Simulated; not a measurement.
**3-layer 1T-PtTe2 (AA) in a perpendicular field**

What dipole does a perpendicular field induce in the 3-layer 1T-PtTe2 (AA)? A positive field points along +c.

Method: plane-wave DFT, PBE-D3(BJ), built-in PAW (set soft_1); PAW set soft_1.

### 1. Starting point

The cell holds 9 atoms: 6 Te and 3 Pt. Its edges and angles: a = 4.020 Å, b = 4.020 Å, c = 58.845 Å, α = 90.0°, β = 90.0°, γ = 120.0°. Regions: layer 1: 1T-PtTe2, 3 atoms (2 Te and 1 Pt); layer 2: 1T-PtTe2, 3 atoms (2 Te and 1 Pt); layer 3: 1T-PtTe2, 3 atoms (2 Te and 1 Pt). Vacuum lies along c.

### 2. Relaxation

The starting cell is a guess, so the in-plane lattice and the atoms are relaxed first, with the slab cut off from its images along the normal.

Contents of input.yaml:

```yaml
crystal:
  lattice:
    - [4.02, 0.0, 0.0]
    - [-2.01, 3.4814221232, 0.0]
    - [0.0, 0.0, 58.8449803277]
  atoms:
    - { symbol: Te, position: [0.6666666667, 0.3333333333, 0.3815108761] }
    - { symbol: Pt, position: [0.0, 0.0, 0.4023140675] }
    - { symbol: Te, position: [0.3333333333, 0.6666666667, 0.4231172589] }
    - { symbol: Te, position: [0.6666666667, 0.3333333333, 0.4791968086] }
    - { symbol: Pt, position: [0.0, 0.0, 0.5] }
    - { symbol: Te, position: [0.3333333333, 0.6666666667, 0.5208031914] }
    - { symbol: Te, position: [0.6666666667, 0.3333333333, 0.5768827411] }
    - { symbol: Pt, position: [0.0, 0.0, 0.5976859325] }
    - { symbol: Te, position: [0.3333333333, 0.6666666667, 0.6184891239] }
  periodic: [true, true, false]
kpoints:
  mp_grid: { grid: [12, 12, 1] }
hamiltonian:
  xc: pbe
  dispersion: d3bj
  pseudopotentials: { kind: paw, paw: { folder: soft_1 } }
scf:
  occupations: { method: fermi_dirac, width: 0.05 }
  convergence: { dr2_threshold: 1.0e-09 }
relax:
  f_tol: 0.004
  max_steps: 90
  cell: {}
output:
  write_potential: true
  write_density: true
  volumetric_format: npy
```

Started as:

```sh
dft run input.yaml --threads 4 --pin off --max-ram 8192MiB --backend cpu --events-out ev --progress --plain --runs-dir out
```

Numbers of over 12 decimals in the logs are rounded to 6 here.

Log:

```text
Warning: relax.cell: scf.convergence.dr2_threshold = 1e-9 eV is looser than the 1.56968873019e-10 eV advised for a relaxation that steers and ends on the stress (1e-10 eV for each atom of the cell: 9, times the square of relax.cell.stress_2d_tol = 0.05 N/m over 23.9 Å (the atoms' height at the walk's start and 5 Å past either face), 2.088e-2 GPa, over a crystal's default 0.05). What an SCF threshold leaves in a stress goes as its square root, and in the free energy as the threshold itself, and one threshold admits the most on a small cell: [figures from the program's tests cut] Set scf.convergence.dr2_threshold to 1.56968873019e-10 eV or tighter. [rest of the remark cut]
Engine: dft, aarch64-unknown-linux-gnu
Pseudopotentials: kind: paw
Pseudopotential: Te, paw, valence charge 16, recommended cutoff 420 eV (normal), soft_1/Te.paw
Pseudopotential: Pt, paw, valence charge 18, recommended cutoff 420 eV (normal), soft_1/Pt.paw
Functional definition: PBE
  parameter kappa = 0.804
  parameter beta = 0.066725
  exchange = pbe_x(kappa = kappa, mu = beta*pi^2/3)
  correlation = pbe_c(beta = beta)
Crystal: 9 atoms, lattice volume = 823.554 Å³
Basis set: ecut = 420 eV, 16181 PW (Γ), exchange–correlation on 54×54×800 points (8 copies of the dense FFT grid, shifted against one another)
Bands: 90, of which v1, the nominal top of the filled ones, is band 75 counted from 1 (74 counted from 0)
Symmetry: 12 space group operations
Space group: P-3m1 (ITA 164), of the structure as read, at distance tolerance 9.4e-5 Å
k-points: 19 of 144
Non-local potential: Te, projectors of the file, l = 0: 2, l = 1: 2, l = 2: 2, l = 3: 1
Non-local potential: Pt, projectors of the file, l = 0: 3, l = 1: 2, l = 2: 2, l = 3: 1
PAW form: soft (Blöchl's): semilocal exchange-correlation on the pseudo side does not see the compensation charge
PAW one-centre angular grid: Te, 590 points (default); XC on 64 Gauss nodes
PAW one-centre angular grid: Pt, 590 points (default); XC on 64 Gauss nodes
Initial density: superposition of atomic densities (neutral atoms: chi_scale 0, normalization atom)
Initial wavefunctions: pseudopotential atomic-orbital guess
Functional: x = pbe(κ = 0.804, μ = 0.219515), c = pbe(β = 0.066725)
SCF iter   1: F=—  HF=-79462.050762 eV  |F-HF|=—  |Δ(HF+E_count)|=         —  Δρ=2.96e-2  dr2=6.77e0  ethr=3.10e-3  ⟨swp⟩=15.6  Hψ=10703  notcnv=0  defer=14
preconditioner: auto → LDOS  [metal: Δε(μ)=0.102 eV  Ē_g=8.875 eV  σ=0.050 eV  W_gap=0.47  n_scr=152 (ndim 8)  ℏωp=10.5 eV  f_vac=0.699  D(μ)=0.85/eV (n_scr^D=8)  β→1.0]
SCF iter   2: F=—  HF=-79466.184113 eV  |F-HF|=—  |Δ(HF+E_count)|=    4.13e0  Δρ=4.26e-2  dr2=2.62e1  ethr=3.10e-3  ⟨swp⟩=5.1  Hψ=5046  notcnv=0  defer=105  recentre
SCF iter   3: F=—  HF=-79460.909408 eV  |F-HF|=—  |Δ(HF+E_count)|=    5.27e0  Δρ=8.85e-3  dr2=4.46e-1  ethr=3.10e-3  ⟨swp⟩=4.1  Hψ=4461  notcnv=0  defer=86
SCF iter   4: F=—  HF=-79460.839903 eV  |F-HF|=—  |Δ(HF+E_count)|=   6.95e-2  Δρ=1.37e-3  dr2=5.29e-2  ethr=2.97e-4  ⟨swp⟩=3.5  Hψ=3609  notcnv=0  defer=109
SCF iter   5: F=—  HF=-79460.831773 eV  |F-HF|=—  |Δ(HF+E_count)|=   8.13e-3  Δρ=3.92e-4  dr2=2.76e-3  ethr=3.53e-5  ⟨swp⟩=4.2  Hψ=3413  notcnv=0  defer=109
SCF iter   6: F=—  HF=-79460.831749 eV  |F-HF|=—  |Δ(HF+E_count)|=   2.38e-5  Δρ=1.26e-4  dr2=6.63e-4  ethr=1.84e-6  ⟨swp⟩=3.7  Hψ=3455  notcnv=0  defer=109
SCF iter   7: F=—  HF=-79460.831851 eV  |F-HF|=—  |Δ(HF+E_count)|=   1.02e-4  Δρ=8.68e-5  dr2=9.66e-5  ethr=4.42e-7  ⟨swp⟩=2.6  Hψ=2377  notcnv=0  defer=109
SCF iter   8: F=—  HF=-79460.831854 eV  |F-HF|=—  |Δ(HF+E_count)|=   2.55e-6  Δρ=1.78e-5  dr2=6.99e-6  ethr=6.44e-8  ⟨swp⟩=3.2  Hψ=2906  notcnv=0  defer=109
SCF iter   9: F=—  HF=-79460.831771 eV  |F-HF|=—  |Δ(HF+E_count)|=   8.27e-5  Δρ=5.47e-6  dr2=5.02e-7  ethr=4.66e-9  ⟨swp⟩=3.1  Hψ=3471  notcnv=0  defer=109
SCF iter  10: F=—  HF=-79460.831771 eV  |F-HF|=—  |Δ(HF+E_count)|=   7.93e-8  Δρ=1.70e-6  dr2=7.25e-8  ethr=3.34e-10  ⟨swp⟩=3.2  Hψ=3141  notcnv=0  defer=109
SCF iter  11: F=—  HF=-79460.831771 eV  |F-HF|=—  |Δ(HF+E_count)|=   7.24e-8  Δρ=5.75e-7  dr2=7.73e-9  ethr=4.83e-11  ⟨swp⟩=3.2  Hψ=2937  notcnv=0  defer=109
SCF iter  12: F=-79460.831771 eV  HF=-79460.831771 eV  |F-HF|=3.97e-9  |Δ(HF+E_count)|=   1.54e-8  Δρ=1.77e-7  dr2=7.09e-10  ethr=1.00e-12  ⟨swp⟩=13.2  Hψ=13319  notcnv=0
SCF 1 converged in 12 iterations: F = -79460.831771 eV  dr2 = 7.09e-10
  greatest PAW one-centre occupation: 1.000 electrons in one spin orbital (limit 2), on the Pt atom at site 4 (counted from 0), in its partial waves of l = 0
relax step   1: F+E_penalty+E_count = -79460.83177126 eV  Δ(F+E_penalty+E_count) = +0.000e0 eV  max|allowed force component| = 2.049e0 eV/Å  Δτ_max = 0.0000 Å  P = +12.628 N/m  Ω = 823.554 Å³  fix = [c, alpha, beta]  reactions: c +0.000 N/m  (12 SCF iters, accepted)
Crystal: 9 atoms, lattice volume = 835.537 Å³
Basis set: ecut = 420 eV, 16337 PW (Γ), exchange–correlation on 54×54×800 points (8 copies of the dense FFT grid, shifted against one another)
Initial density: handed on by an earlier stage of this run
Initial wavefunctions: those handed on with the density
iter 1 solved again at ethr=1.28e-4 eV; its pass at ethr=3.10e-3 eV (dr2=1.92e-1 eV) is discarded
SCF iter   1: F=—  HF=-79461.784658 eV  |F-HF|=—  |Δ(HF+E_count)|=         —  Δρ=5.30e-3  dr2=2.00e-1  ethr=1.28e-4  ⟨swp⟩=5.4  Hψ=11769  notcnv=0  defer=1
preconditioner: auto → LDOS  [metal: Δε(μ)=0.056 eV  Ē_g=8.376 eV  σ=0.050 eV  W_gap=0.26  n_scr=152 (ndim 8)  ℏωp=10.4 eV  f_vac=0.694  D(μ)=3.99/eV (n_scr^D=16)  β→1.0]
SCF iter   2: F=—  HF=-79461.776423 eV  |F-HF|=—  |Δ(HF+E_count)|=   8.23e-3  Δρ=2.13e-3  dr2=8.83e-2  ethr=1.28e-4  ⟨swp⟩=4.8  Hψ=4501  notcnv=0  defer=23
SCF iter   3: F=—  HF=-79461.760451 eV  |F-HF|=—  |Δ(HF+E_count)|=   1.60e-2  Δρ=6.95e-4  dr2=8.22e-3  ethr=5.89e-5  ⟨swp⟩=3.5  Hψ=3751  notcnv=0  defer=61
SCF iter   4: F=—  HF=-79461.758261 eV  |F-HF|=—  |Δ(HF+E_count)|=   2.19e-3  Δρ=1.57e-4  dr2=2.98e-4  ethr=5.48e-6  ⟨swp⟩=3.3  Hψ=3485  notcnv=0  defer=69
SCF iter   5: F=—  HF=-79461.758319 eV  |F-HF|=—  |Δ(HF+E_count)|=   5.81e-5  Δρ=3.69e-5  dr2=2.28e-5  ethr=1.99e-7  ⟨swp⟩=4.4  Hψ=3956  notcnv=0  defer=69
SCF iter   6: F=—  HF=-79461.758336 eV  |F-HF|=—  |Δ(HF+E_count)|=   1.64e-5  Δρ=1.29e-5  dr2=5.50e-6  ethr=1.52e-8  ⟨swp⟩=2.9  Hψ=2930  notcnv=0  defer=69
SCF iter   7: F=—  HF=-79461.758273 eV  |F-HF|=—  |Δ(HF+E_count)|=   6.27e-5  Δρ=5.33e-6  dr2=6.01e-7  ethr=3.66e-9  ⟨swp⟩=2.7  Hψ=2586  notcnv=0  defer=69
[...]
relax step   7: F+E_penalty+E_count = -79462.08254394 eV  Δ(F+E_penalty+E_count) = -2.902e-4 eV  max|allowed force component| = 6.921e-3 eV/Å  Δτ_max = 0.0037 Å  P = +0.007 N/m  Ω = 826.035 Å³  energy of the carried Pulay correction = -2.113e-4 eV  fix = [c, alpha, beta]  reactions: c +0.000 N/m  (7 SCF iters, accepted)
[...]
relax step   8: F+E_penalty+E_count = -79462.08254414 eV  Δ(F+E_penalty+E_count) = -2.050e-7 eV  max|allowed force component| = 3.981e-4 eV/Å  Δτ_max = 0.0012 Å  P = +0.002 N/m  Ω = 826.107 Å³  energy of the carried Pulay correction = -2.174e-4 eV  fix = [c, alpha, beta]  reactions: c +0.000 N/m  (6 SCF iters, accepted)
Initial wavefunctions: pseudopotential atomic-orbital guess (no wavefunctions were taken with the density)
iter 1 solved again at ethr=6.75e-7 eV; its pass at ethr=3.10e-3 eV (dr2=1.01e-3 eV) is discarded
SCF iter   1: F=—  HF=-79462.081120 eV  |F-HF|=—  |Δ(HF+E_count)|=         —  Δρ=3.30e-5  dr2=2.23e-7  ethr=6.75e-7  ⟨swp⟩=6.4  Hψ=17886  notcnv=0  defer=1
eigensolver tolerance schedule: the retry pair's looser diagonalisation over-reported the residual by 4533.63 of it (diagonalisation noise at 80.22 of the residual, at the tolerance the schedule requests for it); recorded, not acted on — ethr = c·dr2/N_el stays at c = 1.0e-1
preconditioner: auto → LDOS  [metal: Δε(μ)=0.051 eV  Ē_g=8.631 eV  σ=0.050 eV  W_gap=0.24  n_scr=152 (ndim 8)  ℏωp=10.5 eV  f_vac=0.716  D(μ)=5.02/eV (n_scr^D=18)  β→1.0]
SCF iter   2: F=—  HF=-79462.082741 eV  |F-HF|=—  |Δ(HF+E_count)|=   1.62e-3  Δρ=2.97e-6  dr2=6.52e-8  ethr=1.49e-10  ⟨swp⟩=6.1  Hψ=7213  notcnv=0  defer=7
SCF iter   3: F=—  HF=-79462.082735 eV  |F-HF|=—  |Δ(HF+E_count)|=   5.50e-6  Δρ=9.60e-7  dr2=8.54e-9  ethr=4.34e-11  ⟨swp⟩=3.0  Hψ=3620  notcnv=0  defer=7
SCF iter   4: F=—  HF=-79462.082740 eV  |F-HF|=—  |Δ(HF+E_count)|=   4.84e-6  Δρ=3.15e-7  dr2=1.06e-9  ethr=5.69e-12  ⟨swp⟩=3.4  Hψ=3553  notcnv=0  defer=7
iter 5 met the thresholds in force, and the SCF goes on: an eigenvalue changes by 3.52 meV, over its tolerance of 1.02 meV (output.eigenvalues, Limitations)
SCF iter   5: F=-79462.082741 eV  HF=-79462.082741 eV  |F-HF|=1.01e-7  |Δ(HF+E_count)|=   5.46e-7  Δρ=9.29e-8  dr2=7.73e-11  ethr=1.00e-12  ⟨swp⟩=27.8  Hψ=15545  notcnv=0
iter 6 met the thresholds in force, and the SCF goes on: an eigenvalue changes by 2.89 meV, over its tolerance of 1.01 meV (output.eigenvalues, Limitations)
SCF iter   6: F=-79462.082741 eV  HF=-79462.082741 eV  |F-HF|=1.66e-8  |Δ(HF+E_count)|=   8.39e-8  Δρ=2.60e-8  dr2=7.38e-12  ethr=1.00e-12  ⟨swp⟩=10.6  Hψ=10333  notcnv=0
Mixer restart at iter 6: flushing history
SCF iter   7: F=-79462.082741 eV  HF=-79462.082741 eV  |F-HF|=3.64e-10  |Δ(HF+E_count)|=   1.59e-8  Δρ=5.68e-8  dr2=5.51e-10  ethr=1.00e-12  ⟨swp⟩=9.8  Hψ=10035  notcnv=0
SCF 9 converged in 7 iterations: F = -79462.082741 eV  dr2 = 5.51e-10
relax step   9: F+E_penalty+E_count = -79462.08274075 eV  Δ(F+E_penalty+E_count) = -1.966e-4 eV  max|allowed force component| = 3.807e-4 eV/Å  Δτ_max = 0.0000 Å  P = -0.008 N/m  Ω = 826.107 Å³  fix = [c, alpha, beta]  reactions: c -0.000 N/m  stress off target by 7.88e-3 N/m on what of the cell is left free  SCF on the basis re-selected at this cell (its energy is not comparable with the rows above)  (7 SCF iters)
basis re-selected at this cell: Δ(F+E_penalty+E_count) = -1.966e-4 eV, ΔP = -0.010 N/m vs the last step (what re-selecting the basis moved, of the pressure what is left beyond the Pulay correction that the steps carried, after the strain that the cell walked since its last selection, with what the two solves' SCF thresholds leave and, on support functions, any second-order correction that the steps lacked; it is no m [...]
WARN: The output density's exchange-correlation potential varies sharply where the density is thin. Do not read a vacuum level from v_tot or v_xc, or from such a field of the output density. On a cell that repeats whose density bears no net charge and no dipole along the vacuum's axis use v_es (v_loc + v_h of the components); under efield.dipole_correction with no amplitude use v_es + v_field, which holds any externa [...]
SCF converged after 7 iterations
an eigenvalue changed by more than its tolerance at an iteration that met the thresholds in force, so the SCF went on 2 times, its first undamped step at iteration 6: the last check found none over its tolerance
Free energy (F): -79462.082741 eV
Harris-Foulkes:  -79462.082741 eV  (|F-HF|=3.64e-10)
Internal energy: -79462.043189 eV  (E = F + TS)
E sigma→0 (E₀):  -79462.062965 eV
Entropy (-TS):   -0.039552 eV (-4.395 meV/atom)
Fermi energy:    -4.339958 eV
--- Per-component energies (eV) ---
  E_band       = -4809.912094
  E_kinetic    = 2827.723260
  E_local      = -1418377.423994  (includes V_loc(G=0)·N_el)
  E_nonlocal   = 1002.420670
  E_hartree    = 707245.781176
  E_xc         = -1434.835906
  E_vxc        = -1429.807574  (∫ρ·V_xc dr)
  E_paw        = -56476.717570  (= ΣΔE_a)
  E_vpaw       = -3324.406652  (= ΣTr[D̂ρ^β])
  E_aug_tail   = 0.003730  (compensation charges beyond the density's cutoff)
  E_ewald      = 685755.377953
  E_disp       = -4.372508  (pairwise vdW)
  E_smearing   = -0.039552  (= −TS)
  E_closure    = 0.000000  (closes the sum)
  Σ components = -79462.082741   (vs F -79462.082741, Δ=0.00e0)
--- Forces (eV/Å), atoms counted from 1 ---
  atom   1  Te     0.00000000     0.00000000     0.00018076
  atom   2  Pt    -0.00000000     0.00000000    -0.00031197
  atom   3  Te    -0.00000000    -0.00000000     0.00038066
  atom   4  Te     0.00000000     0.00000000     0.00005970
  atom   5  Pt     0.00000000     0.00000000     0.00000000
  atom   6  Te    -0.00000000     0.00000000    -0.00005970
  atom   7  Te     0.00000000     0.00000000    -0.00038066
  atom   8  Pt     0.00000000    -0.00000000     0.00031197
  atom   9  Te    -0.00000000    -0.00000000    -0.00018076
  max |Σ_I F_I| component: 2.31e-18 eV/Å
--- 2D stress c σ (N/m, compression-positive) ---
       -0.007879      -0.000000       0.000000
       -0.000000      -0.007879       0.000000
        0.000000       0.000000      -0.000000
  P = ½ c Tr σ = -0.0079 N/m
--- Band table (eV; the first three rows and the last of 19) ---
  k-point 0: bands = [... 71 lower, -4.8268, -4.8268, -4.6488, -3.4577, -3.2236, -3.2236, -2.6380, -2.6380, ... 11 higher]
  k-point 1: bands = [... 71 lower, -5.1392, -4.8580, -4.2009, -3.9445, -3.3590, -3.1891, -2.9593, -2.7413, ... 11 higher]
  k-point 2: bands = [... 71 lower, -5.3476, -5.0436, -5.0268, -4.3303, -3.6114, -3.5812, -3.3893, -2.8668, ... 11 higher]
  k-point 18: bands = [... 71 lower, -6.6336, -6.6336, -6.2154, -6.2154, -4.3858, -4.3858, -3.4182, -3.4182, ... 11 higher]
  the weakly bound empty levels are not read free of the cell's end (no_gap_told)
--- Relaxed structure (8 steps of the walk, 8 accepted, 1 SCFs on fresh bases) ---
  F+E_penalty+E_count = -79462.08274075 eV   max|allowed force component| = 3.807e-4 eV/Å   (the final SCF, on the basis selected at the relaxed cell)
  cell:  # Å, volume = 826.1069 Å³
    - [4.026225, 0, 0]
    - [-2.013113, 3.486813, 0]
    - [0, 0, 58.8449803277]
  atoms:
    - { symbol: Te, position: [0.666667, 0.333333, 0.389025] }
    - { symbol: Pt, position: [1.140056168231079e-17, 0, 0.412837] }
    - { symbol: Te, position: [0.333333, 0.666667, 0.435819] }
    - { symbol: Te, position: [0.666667, 0.333333, 0.476708] }
    - { symbol: Pt, position: [0, 0, 0.500000] }
    - { symbol: Te, position: [0.333333, 0.666667, 0.523292] }
    - { symbol: Te, position: [0.666667, 0.333333, 0.564181] }
    - { symbol: Pt, position: [-1.1400561682310792e-17, 0, 0.587163] }
    - { symbol: Te, position: [0.333333, 0.666667, 0.610975] }
```

It took 4.3 min on 4 threads of Arm Neoverse V1, shared host; peak memory 2.4 GiB.

The steps of the relaxation:

| step | energy less that of the first step (eV) | largest force component (eV/Å) | volume (Å³) |
| --- | --- | --- | --- |
| 1 | 0.0000 | 2.0494 | 823.55 |
| 2 | -0.9265 | 0.4226 | 835.54 |
| 3 | -1.1258 | 0.1765 | 814.91 |
| 4 | -1.2110 | 0.1095 | 812.95 |
| 5 | -1.2481 | 0.0747 | 820.57 |
| 6 | -1.2505 | 0.0384 | 826.46 |
| 7 | -1.2508 | 0.0069 | 826.03 |
| 8 | -1.2508 | 0.0004 | 826.11 |
| 9* | -1.2510 | 0.0004 | 826.11 |

Relaxation steps marked * repeat the geometry before them on a plane-wave basis chosen anew for their cell, so energy and pressure can jump there.

Forces are held to the 12 operations that the run works with; a distortion that breaks them can't arise in this run.

| cell as run | before | after | change |
| --- | --- | --- | --- |
| a (Å) | 4.020 | 4.026 | +0.2 % |
| b (Å) | 4.020 | 4.026 | +0.2 % |

The atoms that moved most (Å, along periodic axes as changes of fractional coordinates times the final cell, across vacuum about the mean position):

| atom | dx | dy | dz | length |
| --- | --- | --- | --- | --- |
| Te3 | 0.000 | 0.000 | 0.747 | 0.747 |
| Te7 | 0.000 | 0.000 | -0.747 | 0.747 |
| Pt8 | 0.000 | 0.000 | -0.619 | 0.619 |
| Pt2 | 0.000 | 0.000 | 0.619 | 0.619 |
| Te9 | 0.000 | 0.000 | -0.442 | 0.442 |
| Te1 | 0.000 | 0.000 | 0.442 | 0.442 |
| Te4 | 0.000 | 0.000 | -0.146 | 0.146 |
| Te6 | 0.000 | 0.000 | 0.146 | 0.146 |

This step gave:

```yaml
energy_at_zero_smearing: -79462.0630 eV
```

The lattice constant a goes from 4.020 to 4.026 Å.

(Continued in part 2 of 3.)

[Logs are printed without paths, hosts, clocks, repeated set-up lines and the standing remarks that a program may print on its own settings, such as how far it seeks lower states.]

[Hosts, paths, dates, database ids (printed as entryN), source tags and the programs' standing remarks are cut or masked in the printed files.]

[Maps of the electrostatic potential energy from the program leave out the sawtooth potential of an applied field or a dipole correction, so their vacuum need not be flat; planar profiles and work functions include it.]
